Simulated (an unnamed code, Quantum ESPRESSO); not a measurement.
# BH3 (Pm-3m): phonons by linear response, part 3 of 4

How does BH3 (Pm-3m) vibrate, and is this structure a minimum?

Quantum ESPRESSO 7.5; DFT LDA, scalar-relativistic, plane waves, GBRV ultrasoft pseudopotentials.

So far, lowest frequency on the path (cm⁻¹): step 7 (dispersion) -351. Also highest frequency (cm⁻¹): step 7 2146. The relaxed cell has a = 2.786 Å (conventional setting).

The structure was built from a prototype and need not be the compound's stable phase.

## 9. Modes with the sum rule

A rigid shift of the crystal must cost nothing, but grids and finite bases break this; the acoustic sum rule is imposed before the matrix is diagonalised again.

Contents of dynmat.in:

```
&INPUT
  fildyn = 'x.dyn1'
  asr    = 'simple'
  fileig = 'dynmat.eig'
/
```

The run is started by

```bash
$ dynmat.x -in dynmat.in > dynmat.out
```

The program printed:

```text
[banner, memory and clock lines left out]
Program DYNMAT v.7.5

     Reading Dynamical Matrix from file x.dyn1
     ...Force constants read
     ...epsilon and Z* not read (not found on file)
     A direction for q was not specified:TO-LO splitting will be absent

     Polarizability (A^3 units)
     multiply by 1.000000 for Clausius-Mossotti correction
         0.000000    0.000000    0.000000
         0.000000    0.000000    0.000000
         0.000000    0.000000    0.000000

     IR activities are in (D/A)^2/amu units

# mode   [cm-1]    [THz]      IR
    1     -0.00   -0.0000    0.0000
    2     -0.00   -0.0000    0.0000
    3     -0.00   -0.0000    0.0000
    4    388.53   11.6477    0.0000
    5    388.53   11.6477    0.0000
    6    388.53   11.6477    0.0000
    7    621.60   18.6352    0.0000
    8    621.60   18.6352    0.0000
    9    621.60   18.6352    0.0000
   10   1615.85   48.4420    0.0000
   11   1615.85   48.4420    0.0000
   12   1615.85   48.4420    0.0000

[end of the log left out, with the tail of the file of modes that dynmat.x writes under the same name]
```

Numbers from this step:

| Property | Result |
| --- | --- |
| lowest optical zone-centre mode | 388.5 cm⁻¹ |

Unit eigenvectors of the mass-weighted matrix after the sum rule; no LO-TO term. The modes at Γ (shares of kinetic energy by element, %):

| mode | frequency (cm⁻¹) | symmetry | B % | H % |
| --- | --- | --- | --- | --- |
| 1 | 0.0 | acoustic | 78 | 22 |
| 2 | 0.0 | acoustic | 78 | 22 |
| 3 | 0.0 | acoustic | 78 | 22 |
| 4 | 388.5 | T1u | 21 | 79 |
| 5 | 388.5 | T1u | 21 | 79 |
| 6 | 388.5 | T1u | 21 | 79 |
| 7 | 621.6 | T2u | 0 | 100 |
| 8 | 621.6 | T2u | 0 | 100 |
| 9 | 621.6 | T2u | 0 | 100 |
| 10 | 1615.8 | T1u | 1 | 99 |
| 11 | 1615.8 | T1u | 1 | 99 |
| 12 | 1615.8 | T1u | 1 | 99 |

Displacements in mode 6 (388.5 cm⁻¹), the largest set to 1:
```
B1   0.02 -0.25  0.10
H2  -0.05  1.00 -0.42
H3  -0.07  0.64 -0.42
H4  -0.07  1.00 -0.27
```

Displacements in mode 11 (1615.8 cm⁻¹), the largest set to 1:
```
B1   0.00  0.00 -0.03
H2   0.00  0.00 -0.36
H3   0.00  0.00 -0.36
H4   0.00  0.00  1.00
```

The rule moves no optical mode by more than 0.2 cm⁻¹.

## 10. Sum rules set otherwise: a sum rule for molecules or wires on a crystal

This rule also removes rotations, which suits molecules and not a crystal; it is tried to see the harm.

Contents of dynmat.in:

```
&INPUT
  fildyn = 'x.dyn1'
  asr    = 'zero-dim'
  fileig = 'dynmat.eig'
/
```

The run is started by

```bash
$ dynmat.x -in dynmat.in > dynmat.out
```

The program printed:

```text
[banner, memory and clock lines left out]
Program DYNMAT v.7.5

     Reading Dynamical Matrix from file x.dyn1
     ...Force constants read
     ...epsilon and Z* not read (not found on file)
     Acoustic Sum Rule: || Z*(ASR) - Z*(orig)|| =    0.000000E+00
     Acoustic Sum Rule: ||dyn(ASR) - dyn(orig)||=    1.788161E-01
     A direction for q was not specified:TO-LO splitting will be absent

     Polarizability (A^3 units)
     multiply by 1.000000 for Clausius-Mossotti correction
         0.000000    0.000000    0.000000
         0.000000    0.000000    0.000000
         0.000000    0.000000    0.000000

     IR activities are in (D/A)^2/amu units

# mode   [cm-1]    [THz]      IR
    1     -0.00   -0.0000    0.0000
    2     -0.00   -0.0000    0.0000
    3      0.00    0.0000    0.0000
    4      0.00    0.0000    0.0000
    5      0.00    0.0000    0.0000
    6      0.00    0.0000    0.0000
    7    387.92   11.6296    0.0000
    8    491.68   14.7402    0.0000
    9    491.68   14.7402    0.0000
   10   1337.38   40.0936    0.0000
   11   1337.38   40.0936    0.0000
   12   1615.84   48.4418    0.0000

  )
[end of the log left out, with the tail of the file of modes that dynmat.x writes under the same name]
```

The run ended normally, but on settings that are not sound.

The fault: a sum rule for molecules or wires on a crystal; 3 optical modes are projected out to zero frequency, as if they were rotations.

For a crystal the rule has to be 'simple' or 'crystal'.

Zone-centre frequencies as printed; negative means imaginary. Modes:

| mode | frequency (cm⁻¹) |
| --- | --- |
| 1 | 0 |
| 2 | 0 |
| 3 | 0 |
| 4 | 0 |
| 5 | 0 |
| 6 | 0 |
| 7 | 387.9 |
| 8 | 491.7 |
| 9 | 491.7 |
| 10 | 1337 |
| 11 | 1337 |
| 12 | 1616 |

## 11. Sum rules set otherwise (asr no)

Without the rule the raw error of the acoustic modes shows.

Contents of dynmat.in:

```
&INPUT
  fildyn = 'x.dyn1'
  asr    = 'no'
  fileig = 'dynmat.eig'
/
```

The run is started by

```bash
$ dynmat.x -in dynmat.in > dynmat.out
```

The program printed:

```text
[banner, memory and clock lines left out]
Program DYNMAT v.7.5

     Reading Dynamical Matrix from file x.dyn1
     ...Force constants read
     ...epsilon and Z* not read (not found on file)
     A direction for q was not specified:TO-LO splitting will be absent

     Polarizability (A^3 units)
     multiply by 1.000000 for Clausius-Mossotti correction
         0.000000    0.000000    0.000000
         0.000000    0.000000    0.000000
         0.000000    0.000000    0.000000

     IR activities are in (D/A)^2/amu units

# mode   [cm-1]    [THz]      IR
    1    -12.55   -0.3762    0.0000
    2    -12.55   -0.3762    0.0000
    3    -12.55   -0.3762    0.0000
    4    388.38   11.6433    0.0000
    5    388.38   11.6433    0.0000
    6    388.38   11.6433    0.0000
    7    621.50   18.6322    0.0000
    8    621.50   18.6322    0.0000
    9    621.50   18.6322    0.0000
   10   1615.85   48.4420    0.0000
   11   1615.85   48.4420    0.0000
   12   1615.85   48.4420    0.0000

[end of the log left out, with the tail of the file of modes that dynmat.x writes under the same name]
```

Read from the output:

```
lowest optical zone-centre mode : 388.4 cm⁻¹
```

Zone-centre frequencies as printed; negative means imaginary. Modes:

| mode | frequency (cm⁻¹) |
| --- | --- |
| 1 | -12.55 |
| 2 | -12.55 |
| 3 | -12.55 |
| 4 | 388.4 |
| 5 | 388.4 |
| 6 | 388.4 |
| 7 | 621.5 |
| 8 | 621.5 |
| 9 | 621.5 |
| 10 | 1616 |
| 11 | 1616 |
| 12 | 1616 |

Against the first rule no mode moves by more than 12.6 cm⁻¹.

## 12. The dispersion under another sum rule (asr no)

The sum rule corrects the force constants themselves, so it can shift branches at any wavevector, low ones most.

Contents of matdyn.in:

```
&INPUT
  asr              = 'no'
  flfrc            = 'x.fc'
  flfrq            = 'x.freq'
  flvec            = 'x.modes'
  q_in_band_form   = .true.
  q_in_cryst_coord = .true.
/
8
  0.0000000   0.0000000   0.0000000   8  ! GAMMA
  0.0000000   0.5000000   0.0000000   8  ! X
  0.5000000   0.5000000   0.0000000   8  ! M
  0.0000000   0.0000000   0.0000000   8  ! GAMMA
  0.5000000   0.5000000   0.5000000   8  ! R
  0.0000000   0.5000000   0.0000000   1  ! X
  0.5000000   0.5000000   0.5000000   8  ! R
  0.5000000   0.5000000   0.0000000   1  ! M
```

The run is started by

```bash
$ matdyn.x -in matdyn.in > matdyn.out
```

The program printed:

```text
[banner, memory and clock lines left out]
Program MATDYN v.7.5

 mass for atomic type   1 not given; uses mass from file x.fc
 mass for atomic type   2 not given; uses mass from file x.fc
     Message from routine matdyn:
     Z* not found in file x.fc, TO-LO splitting at q=0 will be absent!
     Message from routine matdyn:
     Z* not found in file x.fc, TO-LO splitting at q=0 will be absent!

Note: The following floating-point exceptions are signalling: IEEE_UNDERFLOW_FLAG
```

Numbers from this step:

```
lowest frequency on the path : -350.8 cm⁻¹
```

At the labelled points the branches move by no more than 12.6 cm⁻¹.

(Continued in part 4 of 4.)

[Host names and launcher messages were left out of these logs when they were recorded.]

[Logs are printed without paths, hosts, clocks, repeated set-up lines and the standing remarks that a program may print on its own settings, such as how far it seeks lower states.]

[Hosts, paths, dates, database ids (printed as entryN), source tags and the programs' standing remarks are cut or masked in the printed files.]
